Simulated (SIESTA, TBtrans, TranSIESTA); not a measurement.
# 11 atomic layers of InP(001), P-terminated, between Au(100) leads (relaxed at zero bias, lead layers held): electron transport, part 2 of 2

Aim: how much does the transmission of 11 atomic layers of InP(001), P-terminated, between Au(100) leads (relaxed at zero bias, lead layers held) hang on the level of theory, and what does each level cost? The current runs along the third cell vector; the first and last atoms are layers of the leads.

SIESTA 5.4.2, TranSIESTA 5.4.2 and TBtrans 5.4.2; PBE, numerical atomic orbitals (DZP), PseudoDojo norm-conserving files converted to PSML; other levels are named step by step (the session's first sound run).

So far, transmission at the Fermi level: step 5 (transmission at zero bias) 0.0205. Also open channels of the lead: step 5 1.92.

**6. Self-consistent junction, 0 V, case periodic cell**

This step: PBE, numerical atomic orbitals (DZP), PseudoDojo norm-conserving files converted to PSML; periodic run of the junction (SIESTA 5.4.2).

Changed here: periodic cell. A periodic run needs no contour and no self-energies in its cycle; at zero bias it agrees with the open one where the leads screen well.

DEV.fdf

```
SystemLabel DEV
NumberOfAtoms 37
NumberOfSpecies 3
%block ChemicalSpeciesLabel
  1 79 Au
  2 15 P
  3 49 In
%endblock ChemicalSpeciesLabel
LatticeConstant 1.0 Ang
%block LatticeVectors
  4.170000 0.000000 0.000000
  0.000000 4.170000 0.000000
  0.000000 0.000000 42.856047
%endblock LatticeVectors
AtomicCoordinatesFormat Ang
%block AtomicCoordinatesAndAtomicSpecies
  0.000000 0.000000 1.042500 1
  2.085000 2.085000 1.042500 1
  2.085000 0.000000 3.127500 1
  0.000000 2.085000 3.127500 1
  0.000000 0.000000 5.212500 1
  2.085000 2.085000 5.212500 1
  2.085000 0.000000 7.297500 1
  0.000000 2.085000 7.297500 1
  -0.000000 0.000000 9.308574 1
  2.085000 2.085000 9.300930 1
  2.085000 0.000000 11.228683 1
  -0.000000 2.085000 11.558663 1
  0.000000 0.000000 12.900259 2
  2.085000 -0.000000 14.447788 3
  2.085000 2.085000 15.923316 2
  0.000000 2.085000 17.411786 3
  -0.000000 0.000000 18.897653 2
  2.085000 -0.000000 20.385568 3
  2.085000 2.085000 21.873558 2
  0.000000 2.085000 23.359545 3
  0.000000 0.000000 24.848273 2
  2.085000 0.000000 26.325259 3
  2.085000 2.085000 27.875103 2
  2.085000 -0.000000 29.552961 1
  -0.000000 2.085000 29.217089 1
  0.000000 -0.000000 31.492523 1
  2.085000 2.085000 31.482411 1
  2.085000 0.000000 33.513190 1
  0.000000 2.085000 33.521545 1
  0.000000 0.000000 35.558547 1
  2.085000 2.085000 35.558547 1
  2.085000 0.000000 37.643547 1
  0.000000 2.085000 37.643547 1
  0.000000 0.000000 39.728547 1
  2.085000 2.085000 39.728547 1
  2.085000 0.000000 41.813547 1
  0.000000 2.085000 41.813547 1
%endblock AtomicCoordinatesAndAtomicSpecies
XC.Functional GGA
XC.Authors PBE
PAO.BasisSize DZP
PAO.EnergyShift 0.01 Ry
PAO.SplitNorm 0.15
Mesh.Cutoff 300 Ry
ElectronicTemperature 300 K
Spin non-polarized
MaxSCFIterations 200
SCF.MustConverge true
SCF.DM.Tolerance 0.0001
SCF.H.Tolerance 0.001 eV
SCF.Mixer.Method Pulay
SCF.Mixer.Weight 0.05
SCF.Mixer.History 10
WriteMullikenPop 1
%block kgrid.MonkhorstPack
  6 0 0 0.0
  0 6 0 0.0
  0 0 2 0.0
%endblock kgrid.MonkhorstPack
%block TS.Elecs
  Left
  Right
%endblock TS.Elecs
%block TS.Elec.Left
  HS ELEC.TSHS
  DM-init bulk
  chemical-potential Left
  semi-inf-direction -A3
  electrode-position 1
  bulk true
  Eta 0.0001 eV
  Out-of-core true
  tbt.Out-of-core false
%endblock TS.Elec.Left
%block TS.Elec.Right
  HS ELEC.TSHS
  DM-init bulk
  chemical-potential Right
  semi-inf-direction +A3
  electrode-position end -1
  bulk true
  Eta 0.0001 eV
  Out-of-core true
  tbt.Out-of-core false
%endblock TS.Elec.Right
%block TS.ChemPots
  Left
  Right
%endblock TS.ChemPots
%block TS.ChemPot.Left
  mu V/2
  contour.eq
    begin
      C-Left
      T-Left
    end
%endblock TS.ChemPot.Left
%block TS.Contour.C-Left
  part circle
  from -130.0 eV + V/2 to -10 kT + V/2
  points 40
  method g-legendre
%endblock TS.Contour.C-Left
%block TS.Contour.T-Left
  part tail
  from prev to inf
  points 10
  method g-fermi
%endblock TS.Contour.T-Left
%block TS.ChemPot.Right
  mu -V/2
  contour.eq
    begin
      C-Right
      T-Right
    end
%endblock TS.ChemPot.Right
%block TS.Contour.C-Right
  part circle
  from -130.0 eV - V/2 to -10 kT - V/2
  points 40
  method g-legendre
%endblock TS.Contour.C-Right
%block TS.Contour.T-Right
  part tail
  from prev to inf
  points 10
  method g-fermi
%endblock TS.Contour.T-Right
TS.Elecs.Neglect.Principal true
TS.Contours.Eq.Pole 2.5 eV
%block TS.Contours.nEq
  neq
%endblock TS.Contours.nEq
%block TS.Contour.nEq.neq
  part line
  from -|V|/2 - 5 kT to |V|/2 + 5 kT
  delta 0.02 eV
  method mid-rule
%endblock TS.Contour.nEq.neq
Diag.ParallelOverK true
SaveElectrostaticPotential true
DM.UseSaveDM true
SolutionMethod diagon
TS.HS.Save true
```

Run with:

```sh
$ OMP_NUM_THREADS=1 mpirun -n 4 siesta DEV.fdf > periodic.scf0.out
```

It took 8.5 min on 4 MPI ranks of Arm Neoverse V1, shared host; peak memory 1.5 GiB.

Counted from each run's Fermi level, the end layer's on-site energies lie 0.026 eV from those of the bulk electrode, a small step on average.

**7. Transmission at zero bias, case periodic cell**

This step: PBE, numerical atomic orbitals (DZP), PseudoDojo norm-conserving files converted to PSML; Hamiltonian of the periodic cell between leads' self-energies (TBtrans 5.4.2).

TBT.fdf

```
TS.Voltage 0 eV
TBT.HS DEV.TSHS
%block TBT.k
  12 0 0 0.0
  0 12 0 0.0
  0 0 1 0.0
%endblock TBT.k
%block TBT.Contour.line
  from -0.62 eV to 0.62 eV
  delta 0.04 eV
  method mid-rule
%endblock TBT.Contour.line
TBT.T.Bulk true
TBT.DOS.Gf true
TBT.T.Eig 0
TBT.Elecs.Eta 0.0001 eV
%include DEV.fdf
```

Run with:

```sh
$ OMP_NUM_THREADS=1 mpirun -n 4 tbtrans TBT.fdf > periodic.tbt0.out
```

The job ended after 3.9 min (4 MPI ranks; peak memory 0.23 GiB).

One spin. The transmission by energy, zero at the Fermi level:

energy (eV), transmission and a bar from the least value:
```
   -0.600     0.0366 ############
   -0.560     0.0436 ##################
   -0.520     0.0395 ###############
   -0.480     0.0444 ##################
   -0.440     0.0551 ##########################
   -0.400     0.0520 ########################
   -0.360     0.0420 ################
   -0.320     0.0294 #######
   -0.280     0.0233 ###
   -0.240     0.0208 #
   -0.200     0.0223 ##
   -0.160     0.0222 ##
   -0.120     0.0203 #
   -0.080     0.0195 
   -0.040     0.0192 
    0.000     0.0203 #
    0.040     0.0213 ##
    0.080     0.0207 #
    0.120     0.0206 #
    0.160     0.0215 ##
    0.200     0.0232 ###
    0.240     0.0236 ###
    0.280     0.0262 #####
    0.320     0.0287 #######
    0.360     0.0301 ########
    0.400     0.0322 #########
    0.440     0.0354 ############
    0.480     0.0398 ###############
    0.520     0.0458 ###################
    0.560     0.0532 ########################
    0.600     0.0609 ##############################
```

The conductance is 0.0203 G0, 0.53 % under that of the case PBE, DZP. Per area that is a resistance of 0.111 Ω µm².

**8. The junction at zero bias, case basis SZP, periodic cell**

This step: PBE, numerical atomic orbitals (SZP), PseudoDojo norm-conserving files converted to PSML; periodic run of the junction (SIESTA 5.4.2).

Changed here: basis SZP, periodic cell. A smaller basis is cheaper as a rule and a larger one more complete; the conductance shows what that is worth. The electrode was run again at this level first.

DEV.fdf: that of step 6 with these lines changed.

```diff
@@ -56,3 +56,3 @@
 XC.Authors PBE
-PAO.BasisSize DZP
+PAO.BasisSize SZP
 PAO.EnergyShift 0.01 Ry
```

Run with:

```sh
$ OMP_NUM_THREADS=1 mpirun -n 4 siesta DEV.fdf > szp.scf0.out
```

Run time: 3.1 min. Hardware: 4 MPI ranks; peak memory 1.3 GiB.

Counted from each run's Fermi level, the end layer's on-site energies lie 0.029 eV from those of the bulk electrode, a small step on average. The largest force on an atom between the electrode layers is 0.47 eV/Å.

**9. T(E) at 0 V, case basis SZP, periodic cell**

This step: PBE, numerical atomic orbitals (SZP), PseudoDojo norm-conserving files converted to PSML; Hamiltonian of the periodic cell between leads' self-energies (TBtrans 5.4.2).

TBT.fdf is that of step 7.

Run with:

```sh
$ OMP_NUM_THREADS=1 mpirun -n 4 tbtrans TBT.fdf > szp.tbt0.out
```

Wall time 78 s (4 MPI ranks); peak memory 0.2 GiB.

One spin. Transmission against energy, zero at the Fermi level:

energy (eV), transmission and a bar from the least value:
```
   -0.600     0.0424 #####################
   -0.560     0.0396 ###################
   -0.480     0.0535 ##############################
   -0.440     0.0501 ###########################
   -0.360     0.0259 ########
   -0.320     0.0200 ###
   -0.240     0.0189 ##
   -0.200     0.0190 ##
   -0.160     0.0172 #
   -0.080     0.0159 
   -0.040     0.0164 
    0.000     0.0176 #
    0.040     0.0168 #
    0.080     0.0165 
    0.160     0.0180 ##
    0.200     0.0181 ##
    0.240     0.0190 ##
    0.320     0.0219 #####
    0.360     0.0226 #####
    0.440     0.0258 ########
    0.480     0.0282 ##########
    0.560     0.0359 ################
    0.600     0.0415 ####################
```

The conductance is 0.0169 G0, 17 % under that of the case PBE, DZP. Per area that is a resistance of 0.133 Ω µm².

**10. The junction at zero bias, case functional LDA, periodic cell**

This step: LDA, numerical atomic orbitals (DZP), PseudoDojo norm-conserving files converted to PSML; periodic run of the junction (SIESTA 5.4.2).

Changed here: functional LDA, periodic cell. The functional moves the levels of the channel against the Fermi level. The electrode was run again at this level first.

DEV.fdf: that of step 8 with these lines changed.

```diff
@@ -54,5 +54,5 @@
 %endblock AtomicCoordinatesAndAtomicSpecies
-XC.Functional GGA
-XC.Authors PBE
-PAO.BasisSize SZP
+XC.Functional LDA
+XC.Authors PW92
+PAO.BasisSize DZP
 PAO.EnergyShift 0.01 Ry
```

Run with:

```sh
$ OMP_NUM_THREADS=1 mpirun -n 4 siesta DEV.fdf > lda.scf0.out
```

Wall time 7.2 min (4 MPI ranks); peak memory 1.5 GiB.

Counted from each run's Fermi level, the end layer's on-site energies lie 0.027 eV from those of the bulk electrode, a small step on average. The largest force on an atom between the electrode layers is 0.37 eV/Å.

**11. Transmission at zero bias, case functional LDA, periodic cell**

This step: LDA, numerical atomic orbitals (DZP), PseudoDojo norm-conserving files converted to PSML; Hamiltonian of the periodic cell between leads' self-energies (TBtrans 5.4.2).

TBT.fdf is that of step 9.

Run with:

```sh
$ OMP_NUM_THREADS=1 mpirun -n 4 tbtrans TBT.fdf > lda.tbt0.out
```

Run time: 3.8 min. Hardware: 4 MPI ranks; peak memory 0.22 GiB.

One spin. The transmission by energy, zero at the Fermi level:

| energy (eV) | transmission |
| --- | --- |
| -0.600 | 0.0394 |
| -0.560 | 0.0480 |
| -0.480 | 0.0441 |
| -0.440 | 0.0598 |
| -0.360 | 0.0560 |
| -0.320 | 0.0448 |
| -0.240 | 0.0283 |
| -0.200 | 0.0266 |
| -0.160 | 0.0305 |
| -0.080 | 0.0269 |
| -0.040 | 0.0263 |
| 0.000 | 0.0263 |
| 0.040 | 0.0290 |
| 0.080 | 0.0296 |
| 0.160 | 0.0294 |
| 0.200 | 0.0317 |
| 0.240 | 0.0336 |
| 0.320 | 0.0413 |
| 0.360 | 0.0453 |
| 0.440 | 0.0544 |
| 0.480 | 0.0617 |
| 0.560 | 0.0762 |
| 0.600 | 0.0799 |

The conductance is 0.0273 G0, 34 % over that of the case PBE, DZP. Per area that is a resistance of 0.0822 Ω µm².

**12. The junction at zero bias**

This step: PBE, numerical atomic orbitals (DZP), PseudoDojo norm-conserving files converted to PSML; periodic run of the junction (SIESTA 5.4.2).

 The transverse mesh named in this case acts in the transmission step alone.

DEV.fdf: that of step 10 with these lines changed.

```diff
@@ -54,4 +54,4 @@
 %endblock AtomicCoordinatesAndAtomicSpecies
-XC.Functional LDA
-XC.Authors PW92
+XC.Functional GGA
+XC.Authors PBE
 PAO.BasisSize DZP
```

Run with:

```sh
$ OMP_NUM_THREADS=1 mpirun -n 4 siesta DEV.fdf > dense.scf0.out
```

Elapsed: 7.2 min, on 4 MPI ranks; peak memory 1.5 GiB.

Counted from each run's Fermi level, the end layer's on-site energies lie 0.026 eV from those of the bulk electrode, a small step on average.

**13. Transmission at zero bias**

This step: PBE, numerical atomic orbitals (DZP), PseudoDojo norm-conserving files converted to PSML; Hamiltonian of the periodic cell between leads' self-energies (TBtrans 5.4.2).

TBT.fdf: that of step 11 with these lines changed.

```diff
@@ -3,4 +3,4 @@
 %block TBT.k
-  12 0 0 0.0
-  0 12 0 0.0
+  24 0 0 0.0
+  0 24 0 0.0
   0 0 1 0.0
```

Run with:

```sh
$ OMP_NUM_THREADS=1 mpirun -n 4 tbtrans TBT.fdf > dense.tbt0.out
```

The job ended after 15 min (4 MPI ranks; peak memory 0.23 GiB).

One spin. Table of transmission by energy, zero at the Fermi level:

energy (eV), transmission and a bar from the least value:
```
   -0.600     0.0253 #####
   -0.560     0.0298 ########
   -0.520     0.0305 #########
   -0.480     0.0286 #######
   -0.440     0.0286 #######
   -0.360     0.0264 ######
   -0.320     0.0204 #
   -0.240     0.0286 #######
   -0.200     0.0251 #####
   -0.160     0.0221 ##
   -0.080     0.0204 #
   -0.040     0.0197 
    0.000     0.0206 #
    0.040     0.0198 
    0.080     0.0194 
    0.160     0.0206 #
    0.200     0.0213 #
    0.240     0.0232 ###
    0.320     0.0271 ######
    0.360     0.0278 #######
    0.440     0.0324 ##########
    0.480     0.0372 ##############
    0.560     0.0515 #########################
    0.600     0.0573 ##############################
```

The conductance is 0.0202 G0, 0.98 % under that of the case PBE, DZP. Per area that is a resistance of 0.111 Ω µm².

**14. Levels compared**

This step: transmission of one junction over levels of basis, functional and code, with cost (SIESTA post-processed).

The levels are set side by side. They share one geometry, unless a row names other leads, so they differ by the settings that each row names.

Times from shared hosts. Ladder, by row:

```
                                 level  program  T at E_F, sum over listed spins  conductance (G0)  r.m.s. of T(E) from the first row  core-minutes, all zero-bias steps
                              PBE, DZP  TBtrans                          0.02052           0.02039                                  0                              54.91
                         periodic cell  TBtrans                          0.02033           0.02028                           0.003259                              51.12
              basis SZP, periodic cell  TBtrans                          0.01761           0.01693                            0.01098                              18.18
         functional LDA, periodic cell  TBtrans                          0.02631           0.02732                            0.01036                              45.12
periodic cell, transverse k mesh 24×24  TBtrans                          0.02061           0.02019                           0.009009                               90.5
```

1e-10 stands for smaller values and for energies where a level's lead has no channel. Table of transmission by energy, zero at the Fermi level:

```csv
energy (eV),"PBE, DZP",periodic cell,"basis SZP, periodic cell","functional LDA, periodic cell","periodic cell, transverse k mesh …"
-0.600,0.0300,0.0366,0.0424,0.0394,0.0253
-0.560,0.0400,0.0436,0.0396,0.0480,0.0298
-0.520,0.0409,0.0395,0.0404,0.0472,0.0305
-0.440,0.0531,0.0551,0.0501,0.0598,0.0286
-0.400,0.0508,0.0520,0.0398,0.0597,0.0256
-0.360,0.0443,0.0420,0.0259,0.0560,0.0264
-0.320,0.0290,0.0294,0.0200,0.0448,0.0204
-0.280,0.0220,0.0233,0.0177,0.0336,0.0242
-0.200,0.0210,0.0223,0.0190,0.0266,0.0251
-0.160,0.0214,0.0222,0.0172,0.0305,0.0221
-0.120,0.0197,0.0203,0.0164,0.0283,0.0230
-0.080,0.0191,0.0195,0.0159,0.0269,0.0204
-0.040,0.0191,0.0192,0.0164,0.0263,0.0197
0.000,0.0205,0.0203,0.0176,0.0263,0.0206
0.040,0.0215,0.0213,0.0168,0.0290,0.0198
0.080,0.0212,0.0207,0.0165,0.0296,0.0194
0.120,0.0214,0.0206,0.0167,0.0290,0.0214
0.160,0.0228,0.0215,0.0180,0.0294,0.0206
0.200,0.0245,0.0232,0.0181,0.0317,0.0213
0.280,0.0288,0.0262,0.0211,0.0356,0.0244
0.320,0.0313,0.0287,0.0219,0.0413,0.0271
0.360,0.0330,0.0301,0.0226,0.0453,0.0278
0.400,0.0357,0.0322,0.0240,0.0489,0.0309
0.440,0.0397,0.0354,0.0258,0.0544,0.0324
0.520,0.0519,0.0458,0.0316,0.0698,0.0455
0.560,0.0600,0.0532,0.0359,0.0762,0.0515
0.600,0.0677,0.0609,0.0415,0.0799,0.0573
```

**15. Results**

```json
{
  "conductance, PBE, DZP": "0.0204 G₀",
  "conductance, periodic cell": "0.0203 G₀",
  "conductance, basis SZP, periodic cell": "0.0169 G₀",
  "conductance, functional LDA, periodic cell": "0.0273 G₀",
  "conductance, periodic cell, transverse k mesh 24×24": "0.0202 G₀",
  "largest force component left on a free atom in the relaxation shown, at its settings": "0.0497 eV/Å"
}
```

The conductance is 0.0204 G0 by PBE, DZP and spans 0.0169 (basis SZP, periodic cell) to 0.0273 G0 (functional LDA, periodic cell) over the 5 levels of the ladder counted here; side tests aren't counted. So the choice matters moderately. In the case PBE, DZP the junction passes 1.1 % of what the lead's channels allow. Among rungs that give a conductance the cost spans 18 to 90 core-minutes on shared hosts, where costs within about 30 % count as alike and the number of cycles enters too; among the ladder's rungs the cheapest within 10 % of the conductance by PBE, DZP is periodic cell or PBE, DZP, a match at the Fermi level that need not hold over the whole curve. T(E) is not on one transverse mesh throughout (12×12 and 24×24), so differences between cases hold the meshes' errors too. TranSIESTA warns that the electrodes have fewer than the 20 k-points along the current that it recommends. The first level has open boundaries; rungs on a periodic cell are best compared with each other, since against an open run the change of boundary enters too. The barrier is strained to the lead's lattice, with one termination and registry; semilocal functionals give it too small a gap. Spin-orbit coupling is left out. Of the session's 17 records, 4 are not shown: repeated electrode runs and relaxations, cycles of the same form as earlier ones, some side tests of settings, or summaries that rest on unsound runs.

[Logs are printed without paths, hosts, clocks, repeated set-up lines and the standing remarks that a program may print on its own settings, such as how far it seeks lower states.]

[Hosts, paths, dates, database ids (printed as entryN), source tags and the programs' standing remarks are cut or masked in the printed files.]
